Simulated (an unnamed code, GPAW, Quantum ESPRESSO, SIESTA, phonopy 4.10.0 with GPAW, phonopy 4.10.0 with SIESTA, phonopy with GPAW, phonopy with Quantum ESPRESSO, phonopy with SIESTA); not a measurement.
# CaAgCl3 (Pm-3m): frozen phonons in the unit cell, part 2 of 2

Is this structure of CaAgCl3 (Pm-3m) stable at the zone centre, and do the programs agree?

Quantum ESPRESSO 7.5; DFT PBE, scalar-relativistic, plane waves, SSSP efficiency pseudopotentials (first level; the others are named where they enter).

So far, highest optical zone-centre mode (no LO-TO term) (cm⁻¹): step 5 (force constants by phonopy, Quantum ESPRESSO PBE (own cell)) 295.

The structure was built from a prototype and need not be the compound's stable phase.

### Step 7. Force constants by phonopy, GPAW PBE

Level of this step: DFT PBE, scalar-relativistic, plane waves, GPAW PAW setups (phonopy 4.10.0 with GPAW).

Input file phonons.py:

```python
import numpy as np
import phonopy

ph = phonopy.load('phonopy_disp.yaml', produce_fc=False, is_nac=False)
f = np.load('forces.npy')
ph.forces = f - f.mean(axis=1, keepdims=True)
ph.produce_force_constants()
ph.symmetrize_force_constants()
ph.run_qpoints([[0, 0, 0]])
print('THz', np.round(ph.qpoints.frequencies[0], 3))
ph.set_irreps([0, 0, 0], degeneracy_tolerance=0.05)
ph.show_irreps()
```

Run with:

```sh
$ python phonons.py
```

The log of the run:

```text
THz [-2.415 -2.415 -2.415 -2.044 -2.044 -2.044 -0.     0.     0.     2.666
  2.666  2.666  8.955  8.955  8.955]

-------------------------------
  Irreducible representations
-------------------------------
q-point: [0. 0. 0.]
Point group: m-3m
Point group at q-point: m-3m

Original rotation matrices:

     1         2         3         4         5         6
 --------  --------  --------  --------  --------  --------
  1  0  0  -1  0  0   0 -1  0   0  1  0  -1  0  0   1  0  0
  0  1  0   0 -1  0   1  0  0  -1  0  0   0 -1  0   0  1  0
  0  0  1   0  0 -1   0  0  1   0  0 -1   0  0  1   0  0 -1

     7         8         9        10        11        12
 --------  --------  --------  --------  --------  --------
  0  1  0   0 -1  0   1  0  0  -1  0  0   0 -1  0   0  1  0
 -1  0  0   1  0  0   0 -1  0   0  1  0  -1  0  0   1  0  0
  0  0  1   0  0 -1   0  0 -1   0  0  1   0  0 -1   0  0  1

    13        14        15        16        17        18
 --------  --------  --------  --------  --------  --------
 -1  0  0   1  0  0   0  1  0   0 -1  0   0  0  1   0  0 -1
  0  1  0   0 -1  0   1  0  0  -1  0  0   1  0  0  -1  0  0
  0  0 -1   0  0  1   0  0 -1   0  0  1   0  1  0   0 -1  0

    19        20        21        22        23        24
 --------  --------  --------  --------  --------  --------
  0  0  1   0  0 -1   0  0  1   0  0 -1   0  0  1   0  0 -1
  0 -1  0   0  1  0  -1  0  0   1  0  0   0  1  0   0 -1  0
  1  0  0  -1  0  0   0 -1  0   0  1  0  -1  0  0   1  0  0

    25        26        27        28        29        30
 --------  --------  --------  --------  --------  --------
  0  0 -1   0  0  1   0  0 -1   0  0  1   0  0 -1   0  0  1
  1  0  0  -1  0  0   0 -1  0   0  1  0  -1  0  0   1  0  0
  0 -1  0   0  1  0  -1  0  0   1  0  0   0  1  0   0 -1  0

    31        32        33        34        35        36
 --------  --------  --------  --------  --------  --------
  0  0 -1   0  0  1   0  1  0   0 -1  0   1  0  0  -1  0  0
[...]
37        38        39        40        41        42
 --------  --------  --------  --------  --------  --------
[...]
43        44        45        46        47        48
 --------  --------  --------  --------  --------  --------
[...]
Transformation matrix:

 1.000  0.000  0.000
 0.000  1.000  0.000
 0.000  0.000  1.000

Rotation matrices after transformation matrix:

     E         i        C4        S4       C4^2       sgh
 --------  --------  --------  --------  --------  --------
[...]
C4        S4       C4^2       sgh       C2        sgd
 --------  --------  --------  --------  --------  --------
[...]
C4^2       sgh       C2        sgd       C3        S6
 --------  --------  --------  --------  --------  --------
[...]
C2        sgd       C3        S6        C4        S4
 --------  --------  --------  --------  --------  --------
[...]
C3        S6        C2        sgd       C3        S6
 --------  --------  --------  --------  --------  --------
[...]
C4        S4        C3        S6        C4        S4
 --------  --------  --------  --------  --------  --------
[...]
0  1  0   0 -1  0   0  0  1   0  0 -1   0  0  1   0  0 -1
  1  0  0  -1  0  0   1  0  0  -1  0  0   0 -1  0   0  1  0

    C3        S6        C2        sgd       C3        S6
 --------  --------  --------  --------  --------  --------
  0 -1  0   0  1  0  -1  0  0   1  0  0   0 -1  0   0  1  0
  0  0  1   0  0 -1   0  0  1   0  0 -1   0  0 -1   0  0  1
 -1  0  0   1  0  0   0  1  0   0 -1  0   1  0  0  -1  0  0

    C2        sgd       C3        S6        C4        S4
 --------  --------  --------  --------  --------  --------
 -1  0  0   1  0  0   0  1  0   0 -1  0   1  0  0  -1  0  0
  0  0 -1   0  0  1   0  0 -1   0  0  1   0  0 -1   0  0  1
  0 -1  0   0  1  0  -1  0  0   1  0  0   0  1  0   0 -1  0

Character table:

  1 (  -2.415): T1u
    ( 3,   0.0) ( 3, 180.0) ( 1,   0.0) ( 1, 180.0) ( 1, 180.0) ( 1,   0.0)
    ( 1,   0.0) ( 1, 180.0) ( 1, 180.0) ( 1,   0.0) ( 1, 180.0) ( 1,   0.0)
    ( 1, 180.0) ( 1,   0.0) ( 1, 180.0) ( 1,   0.0) ( 0,   0.0) ( 0,   0.0)
    ( 1, 180.0) ( 1,   0.0) ( 0,   0.0) ( 0,   0.0) ( 1,   0.0) ( 1, 180.0)
    ( 0,   0.0) ( 0,   0.0) ( 1, 180.0) ( 1,   0.0) ( 0,   0.0) ( 0,   0.0)
    ( 1,   0.0) ( 1, 180.0) ( 0,   0.0) ( 0,   0.0) ( 1,   0.0) ( 1, 180.0)
    ( 0,   0.0) ( 0,   0.0) ( 1, 180.0) ( 1,   0.0) ( 0,   0.0) ( 0,   0.0)
    ( 1, 180.0) ( 1,   0.0) ( 0,   0.0) ( 0,   0.0) ( 1,   0.0) ( 1, 180.0)

  4 (  -2.044): T2u
    ( 3,   0.0) ( 3, 180.0) ( 1, 180.0) ( 1,   0.0) ( 1, 180.0) ( 1,   0.0)
    ( 1, 180.0) ( 1,   0.0) ( 1, 180.0) ( 1,   0.0) ( 1,   0.0) ( 1, 180.0)
    ( 1, 180.0) ( 1,   0.0) ( 1,   0.0) ( 1, 180.0) ( 0,   0.0) ( 0,   0.0)
    ( 1,   0.0) ( 1, 180.0) ( 0,   0.0) ( 0,   0.0) ( 1, 180.0) ( 1,   0.0)
    ( 0,   0.0) ( 0,   0.0) ( 1,   0.0) ( 1, 180.0) ( 0,   0.0) ( 0,   0.0)
    ( 1, 180.0) ( 1,   0.0) ( 0,   0.0) ( 0,   0.0) ( 1, 180.0) ( 1,   0.0)
    ( 0,   0.0) ( 0,   0.0) ( 1,   0.0) ( 1, 180.0) ( 0,   0.0) ( 0,   0.0)
    ( 1,   0.0) ( 1, 180.0) ( 0,   0.0) ( 0,   0.0) ( 1, 180.0) ( 1,   0.0)

  7 (  -0.000): T1u
[...]
10 (   2.666): T1u
[...]
13 (   8.955): T1u
    ( 3,   0.0) ( 3, 180.0) ( 1,   0.0) ( 1, 180.0) ( 1, 180.0) ( 1,   0.0)
    ( 1,   0.0) ( 1, 180.0) ( 1, 180.0) ( 1,   0.0) ( 1, 180.0) ( 1,   0.0)
    ( 1, 180.0) ( 1,   0.0) ( 1, 180.0) ( 1,   0.0) ( 0,   0.0) ( 0,   0.0)
    ( 1, 180.0) ( 1,   0.0) ( 0,   0.0) ( 0,   0.0) ( 1,   0.0) ( 1, 180.0)
    ( 0,   0.0) ( 0,   0.0) ( 1, 180.0) ( 1,   0.0) ( 0,   0.0) ( 0,   0.0)
    ( 1,   0.0) ( 1, 180.0) ( 0,   0.0) ( 0,   0.0) ( 1,   0.0) ( 1, 180.0)
    ( 0,   0.0) ( 0,   0.0) ( 1, 180.0) ( 1,   0.0) ( 0,   0.0) ( 0,   0.0)
    ( 1, 180.0) ( 1,   0.0) ( 0,   0.0) ( 0,   0.0) ( 1,   0.0) ( 1, 180.0)
```

Numbers from this step:

| Quantity | Value |
| --- | --- |
| highest optical zone-centre mode (no LO-TO term) | 298.7 cm⁻¹ |
| lowest optical zone-centre mode | -80.56 cm⁻¹ |

No LO-TO term; unit eigenvectors of the mass-weighted matrix. The modes at Γ (shares of kinetic energy by element, %) (negative means imaginary):

```csv
mode,frequency (cm⁻¹),symmetry,Ag %,Ca %,Cl %
1,-80.6,T1u,52,2,46
2,-80.6,T1u,52,2,46
3,-80.6,T1u,52,2,46
4,-68.2,T2u,0,0,100
5,-68.2,T2u,0,0,100
6,-68.2,T2u,0,0,100
7,0.0,T1u,42,16,42
8,0.0,T1u,42,16,42
9,0.0,T1u,42,16,42
10,88.9,T1u,6,45,49
11,88.9,T1u,6,45,49
12,88.9,T1u,6,45,49
13,298.7,T1u,0,37,63
14,298.7,T1u,0,37,63
15,298.7,T1u,0,37,63
```

The highest optical mode goes from 295 cm⁻¹ in the first level to 299 cm⁻¹ in the same cell.

### Step 8. Side by side: Quantum ESPRESSO PBE SSSP efficiency 45 (own cell) and GPAW PBE 500

Both runs label their modes, so like is set beside like.

Numbers from this step:

```
root-mean-square difference : 2.03 cm⁻¹
largest difference          : 3.71 cm⁻¹
```

Optical modes, paired by symmetry label. Frequencies side by side, by row:

```csv
q (reciprocal lattice),mode,Quantum ESPRESSO PBE SSSP efficiency 45 (own cell) (cm⁻¹),GPAW PBE 500 (cm⁻¹)
0 0 0,1,-80.39,-80.56
0 0 0,2,-80.39,-80.56
0 0 0,3,-80.39,-80.56
0 0 0,4,-66.83,-68.17
0 0 0,5,-66.83,-68.17
0 0 0,6,-66.83,-68.17
0 0 0,10,89.89,88.93
0 0 0,11,89.89,88.93
0 0 0,12,89.89,88.93
0 0 0,13,295,298.7
0 0 0,14,295,298.7
0 0 0,15,295,298.7
```

The largest difference on the solved modes is 3.7 cm⁻¹, 1.3 % of the first level's highest frequency, on a mode that goes from 295 to 299 cm⁻¹.

### Step 9. Relaxing the cell, SIESTA PBE DZP

A level has its own equilibrium cell, which is sought here; levels that aren't relaxed below take the first one's cell. Strictly confined atomic orbitals (DZP) keep the basis small; forces then carry an error of the basis and a ripple from the real-space grid.

This step: DFT PBE, numerical atomic orbitals (DZP), PseudoDojo norm-conserving pseudopotentials converted to PSML (SIESTA 5.4.2).

Input file relax.py:

```python
import os
import numpy as np
from ase.io import read, write
from ase.units import Rydberg
from ase.calculators.siesta import Siesta
from ase.calculators.siesta.parameters import Species
from ase.constraints import FixSymmetry
from ase.optimize import BFGS
from ase.filters import FrechetCellFilter

def calculator(label):
    return Siesta(label='siesta', directory=label, command='mpirun -n 4 siesta < PREFIX.fdf > PREFIX.out', xc='PBE', basis_set='DZP',
                  energy_shift=0.01 * Rydberg, mesh_cutoff=800 * Rydberg, spin='non-polarized', pseudo_path=os.path.abspath('pseudo'), symlink_pseudos=True,
                  species=[Species(symbol=e, basis_set='DZP', pseudopotential=e + '.psml') for e in ['Ag', 'Ca', 'Cl']],
                  fdf_arguments={'kgrid.MonkhorstPack': ['4 0 0 0.0', '0 4 0 0.0', '0 0 4 0.0'], 'SCF.DM.Tolerance': 1e-6, 'MaxSCFIterations': 200, 'SCF.MustConverge': True,
                                 'ElectronicTemperature': '0.01 eV', 'SCF.Mixer.Weight': 0.2, 'SCF.Mixer.History': 8, 'Diag.ParallelOverK': True,
                                 'Grid.CellSampling': ['0.5 0.5 0.0', '0.5 0.0 0.5', '0.0 0.5 0.5']})

atoms = read('POSCAR')
atoms.set_constraint(FixSymmetry(atoms, symprec=1e-3))
atoms.calc = calculator('relax')
opt = BFGS(FrechetCellFilter(atoms), trajectory='relax.traj')
if not opt.run(fmax=0.002, steps=80):
    raise RuntimeError('relaxation not converged')
print('cell', atoms.cell.cellpar().round(4), 'volume per atom', round(atoms.get_volume() / len(atoms), 4))
```

Input file POSCAR:

```
Ag Ca Cl
 1.0000000000000000
     5.3158477000000000    0.0000000000000000    0.0000000000000000
     0.0000000000000000    5.3158477000000000    0.0000000000000000
     0.0000000000000000    0.0000000000000000    5.3158477000000000
 Ag  Ca  Cl 
   1   1   3
Direct
  0.0000000000000000  0.0000000000000000  0.0000000000000000
  0.5000000000000000  0.5000000000000000  0.5000000000000000
  0.5000000000000000  0.5000000000000000  0.0000000000000000
  0.5000000000000000  0.0000000000000000  0.5000000000000000
  0.0000000000000000  0.5000000000000000  0.5000000000000000
```

Run with:

```sh
$ python relax.py
```

The log of the run:

```text
[clock times left out]
Step          Energy          fmax
BFGS:    0    -6611.327219        0.171065
BFGS:    1    -6611.328443        0.161174
BFGS:    2    -6611.338339        0.000484
cell [ 5.2711  5.2711  5.2711 90.     90.     90.    ] volume per atom 29.291
```

Relaxation path:

```csv
step,energy less that of the first step (eV),volume (Å³)
1,0.0000,150.22
2,-0.0012,150.00
3,-0.0111,146.46
```

```csv
"conventional cell, symmetrised",before,after,change
a (Å),5.316,5.271,-0.8 %
b (Å),5.316,5.271,-0.8 %
c (Å),5.316,5.271,-0.8 %
volume (Å³/atom),30.04,29.29,-2.5 %
```

The relaxed structure:

```
Ag Ca Cl
1.0
     5.27110    0.00000    0.00000
     0.00000    5.27110    0.00000
     0.00000    0.00000    5.27110
Ag Ca Cl
1 1 3
Direct
  0.00000 0.00000 0.00000
  0.50000 0.50000 0.50000
  0.50000 0.50000 0.00000
  0.50000 0.00000 0.50000
  0.00000 0.50000 0.50000
```

Worked out from the results:

```
volume per atom : 29.29 Å³
```

Its volume is 2.5 % below that of the first level.

### Step 10. Displaced cells, SIESTA PBE DZP (own cell)

Input file forces.py:

```python
import os
import numpy as np
from ase.io import read, write
from ase.units import Rydberg
from ase.calculators.siesta import Siesta
from ase.calculators.siesta.parameters import Species
from glob import glob

def calculator(label):
    return Siesta(label='siesta', directory=label, command='mpirun -n 4 siesta < PREFIX.fdf > PREFIX.out', xc='PBE', basis_set='DZP',
                  energy_shift=0.01 * Rydberg, mesh_cutoff=800 * Rydberg, spin='non-polarized', pseudo_path=os.path.abspath('pseudo'), symlink_pseudos=True,
                  species=[Species(symbol=e, basis_set='DZP', pseudopotential=e + '.psml') for e in ['Ag', 'Ca', 'Cl']],
                  fdf_arguments={'kgrid.MonkhorstPack': ['4 0 0 0.0', '0 4 0 0.0', '0 0 4 0.0'], 'SCF.DM.Tolerance': 1e-6, 'MaxSCFIterations': 200, 'SCF.MustConverge': True,
                                 'ElectronicTemperature': '0.01 eV', 'SCF.Mixer.Weight': 0.2, 'SCF.Mixer.History': 8, 'Diag.ParallelOverK': True,
                                 'Grid.CellSampling': ['0.5 0.5 0.0', '0.5 0.0 0.5', '0.0 0.5 0.5']})

forces = []
for name in sorted(glob('POSCAR-*')):
    atoms = read(name, format='vasp')
    atoms.calc = calculator(name.replace('POSCAR', 'disp'))
    forces.append(atoms.get_forces())
    print(name, 'energy', round(atoms.get_potential_energy(), 6), 'eV  largest force', round(float(abs(forces[-1]).max()), 5), 'eV/A', flush=True)
np.save('forces.npy', np.array(forces))
```

Input file POSCAR:

```
Ag Ca Cl
 1.0000000000000000
     5.2711020999999985    0.0000000000000000    0.0000000000000000
     0.0000000000000000    5.2711020999999985    0.0000000000000000
     0.0000000000000000    0.0000000000000000    5.2711020999999985
 Ag  Ca  Cl 
   1   1   3
Direct
  0.0000000000000000  0.0000000000000000  0.0000000000000000
  0.5000000000000000  0.5000000000000000  0.5000000000000000
  0.5000000000000000  0.5000000000000000  0.0000000000000000
  0.5000000000000000  0.0000000000000000  0.5000000000000000
  0.0000000000000000  0.5000000000000000  0.5000000000000000
```

Input file displace.py:

```python
import phonopy
from phonopy.interface.calculator import read_crystal_structure, write_supercells_with_displacements

cell, info = read_crystal_structure('POSCAR', interface_mode='vasp')
ph = phonopy.Phonopy(cell, supercell_matrix=[1, 1, 1], primitive_matrix='P')
ph.generate_displacements(distance=0.03)
write_supercells_with_displacements('vasp', ph.supercell, ph.supercells_with_displacements)
ph.save('phonopy_disp.yaml')
print(len(ph.supercells_with_displacements), 'displaced supercells of', len(ph.supercell), 'atoms')
```

Run with:

```sh
$ python displace.py
$ python forces.py
```

The log of the run:

```text
POSCAR-001 energy -6611.338895 eV  largest force 0.03701 eV/A
POSCAR-002 energy -6611.333833 eV  largest force 0.32516 eV/A
POSCAR-003 energy -6611.335745 eV  largest force 0.26309 eV/A
```

Worked out from the results:

```
net force left over, by displaced cell : 1.50e-4, 2.00e-5, 4.00e-4 eV/Å
```

The largest force components lie between 0.037 and 0.33 eV/Å.

### Step 11. From forces to phonons, SIESTA PBE DZP (own cell)

phonons.py is that of step 7.

Run with:

```sh
$ python phonons.py
```

The log of the run:

```text
THz [-2.914 -2.914 -2.914 -2.808 -2.808 -2.808 -0.    -0.     0.     1.72
  1.72   1.72  12.044 12.044 12.044]

-------------------------------
  Irreducible representations
-------------------------------
q-point: [0. 0. 0.]
Point group: m-3m
Point group at q-point: m-3m

Original rotation matrices:

     1         2         3         4         5         6
 --------  --------  --------  --------  --------  --------
  1  0  0  -1  0  0   0 -1  0   0  1  0  -1  0  0   1  0  0
  0  1  0   0 -1  0   1  0  0  -1  0  0   0 -1  0   0  1  0
  0  0  1   0  0 -1   0  0  1   0  0 -1   0  0  1   0  0 -1

     7         8         9        10        11        12
 --------  --------  --------  --------  --------  --------
[...]
13        14        15        16        17        18
 --------  --------  --------  --------  --------  --------
[...]
37        38        39        40        41        42
[...]
43        44        45        46        47        48
[...]
Transformation matrix:

 1.000  0.000  0.000
 0.000  1.000  0.000
[...]
C2        sgd       C3        S6        C4        S4
[...]
C3        S6        C2        sgd       C3        S6
[...]
C4        S4        C3        S6        C4        S4
[...]
C3        S6        C2        sgd       C3        S6
 --------  --------  --------  --------  --------  --------
[...]
C2        sgd       C3        S6        C4        S4
 --------  --------  --------  --------  --------  --------
[...]
0  0 -1   0  0  1   0  0 -1   0  0  1   0  0 -1   0  0  1
  0 -1  0   0  1  0  -1  0  0   1  0  0   0  1  0   0 -1  0

Character table:

  1 (  -2.914): T2u
    ( 3,   0.0) ( 3, 180.0) ( 1, 180.0) ( 1,   0.0) ( 1, 180.0) ( 1,   0.0)
    ( 1, 180.0) ( 1,   0.0) ( 1, 180.0) ( 1,   0.0) ( 1,   0.0) ( 1, 180.0)
    ( 1, 180.0) ( 1,   0.0) ( 1,   0.0) ( 1, 180.0) ( 0,   0.0) ( 0,   0.0)
[...]
4 (  -2.808): T1u
[...]
7 (  -0.000): T1u
[...]
10 (   1.720): T1u
[...]
13 (  12.044): T1u
[...]
( 0,   0.0) ( 0,   0.0) ( 1, 180.0) ( 1,   0.0) ( 0,   0.0) ( 0,   0.0)
    ( 1, 180.0) ( 1,   0.0) ( 0,   0.0) ( 0,   0.0) ( 1,   0.0) ( 1, 180.0)
```

Worked out from the results:

* highest optical zone-centre mode (no LO-TO term): 401.7 cm⁻¹
* lowest optical zone-centre mode: -97.2 cm⁻¹

No LO-TO term; unit eigenvectors of the mass-weighted matrix. The modes at Γ (shares of kinetic energy by element, %) (negative means imaginary):

```csv
mode,frequency (cm⁻¹),symmetry,Ag %,Ca %,Cl %
1,-97.2,T2u,0,0,100
2,-97.2,T2u,0,0,100
3,-97.2,T2u,0,0,100
4,-93.7,T1u,42,0,58
5,-93.7,T1u,42,0,58
6,-93.7,T1u,42,0,58
7,0.0,T1u,42,16,42
8,0.0,T1u,42,16,42
9,0.0,T1u,42,16,42
10,57.4,T1u,16,43,41
11,57.4,T1u,16,43,41
12,57.4,T1u,16,43,41
13,401.7,T1u,0,41,59
14,401.7,T1u,0,41,59
15,401.7,T1u,0,41,59
```

Displacements in mode 3 (-97.2 cm⁻¹), the largest set to 1:
```
Ag1  0.00  0.00  0.00
Ca2  0.00  0.00  0.00
Cl3  0.00  0.00  0.00
Cl4  0.00  0.00  1.00
Cl5  0.00  0.00 -1.00
```

Displacements in mode 14 (401.7 cm⁻¹), the largest set to 1:
```
Ag1  0.00  0.00  0.00
Ca2 -0.79  0.00  0.00
Cl3 -0.05  0.00  0.00
Cl4 -0.05  0.00  0.00
Cl5  1.00  0.00  0.00
```

The highest optical mode goes from 295 cm⁻¹ in the first level to 402 cm⁻¹, in a cell 2.5 % smaller, far more than the cell should explain.

### Step 12. The two compared: Quantum ESPRESSO PBE SSSP efficiency 45 (own cell) and SIESTA PBE DZP (own cell)

Numbers from this step:

```
root-mean-square difference : 58.2 cm⁻¹
largest difference          : 106.7 cm⁻¹
```

Optical modes, paired by symmetry label. Frequencies side by side, by row:

```csv
q (reciprocal lattice),mode,Quantum ESPRESSO PBE SSSP efficiency 45 (own cell) (cm⁻¹),SIESTA PBE DZP (own cell) (cm⁻¹)
0 0 0,1,-80.39,-93.66
0 0 0,2,-80.39,-93.66
0 0 0,3,-80.39,-93.66
0 0 0,4,-66.83,-97.2
0 0 0,5,-66.83,-97.2
0 0 0,6,-66.83,-97.2
0 0 0,10,89.89,57.36
0 0 0,11,89.89,57.36
0 0 0,12,89.89,57.36
0 0 0,13,295,401.7
0 0 0,14,295,401.7
0 0 0,15,295,401.7
```

The largest difference on the solved modes is 106.7 cm⁻¹, 36 % of the first level's highest frequency, on a mode that goes from 295 to 402 cm⁻¹.

### Step 13. All levels side by side

Results are set side by side.

Optical modes at the zone centre, no LO-TO term. Levels:

```csv
level,volume (Å³/atom),highest (cm⁻¹),median (cm⁻¹),lowest optical (cm⁻¹),imaginary modes
Quantum ESPRESSO PBE SSSP efficiency 45 (own cell),30.04,295,11.5,-80.4,6
GPAW PBE 500,30.04,298.7,10.4,-80.6,6
SIESTA PBE DZP (own cell),29.29,401.7,-18.1,-97.2,6
```

The highest mode spans 295.0 to 401.7 cm⁻¹ over the rows.

### Step 14. Summary of results

```
space group after relaxation                                                        : Pm-3m
highest and lowest optical mode, Quantum ESPRESSO PBE SSSP efficiency 45 (own cell) : 295 and -80 cm⁻¹
highest and lowest optical mode, GPAW PBE 500                                       : 299 and -81 cm⁻¹
highest and lowest optical mode, SIESTA PBE DZP (own cell)                          : 402 and -97 cm⁻¹
highest optical zone-centre mode (no LO-TO term) (first level)                      : 295 cm⁻¹
```

With Quantum ESPRESSO PBE the optical modes of CaAgCl3 at the zone centre run from 80i to 295 cm⁻¹, so the structure is a saddle point at this level. Without the LO-TO term the highest polar mode is the transverse one. In the first level's cell, GPAW PBE 500 misses Quantum ESPRESSO PBE SSSP efficiency 45 by 0.69 % of its highest frequency (root mean square). Each in its own relaxed cell, SIESTA PBE DZP misses Quantum ESPRESSO PBE SSSP efficiency 45 by 20 % of its highest frequency (root mean square). GPAW PBE 500 and SIESTA PBE DZP (own cell) stand 19 % apart by the same measure. Imaginary modes count as negative numbers here; near zero a small change of the force constants moves a frequency far, so these shares overstate differences in soft modes and another measure could rank the levels otherwise. Every level has imaginary modes at the zone centre, so this structure is a saddle point. No LO-TO term was added to the displaced-cell results, so polar modes near Γ lack their splitting. These are harmonic frequencies at zero temperature: anharmonic shifts and linewidths and thermal expansion are left out. The structure is a hypothetical one, built on a prototype.

[Host names and launcher messages were left out of these logs when they were recorded.]

[Logs are printed without paths, hosts, clocks, repeated set-up lines and the standing remarks that a program may print on its own settings, such as how far it seeks lower states.]

[Hosts, paths, dates, database ids (printed as entryN), source tags and the programs' standing remarks are cut or masked in the printed files.]
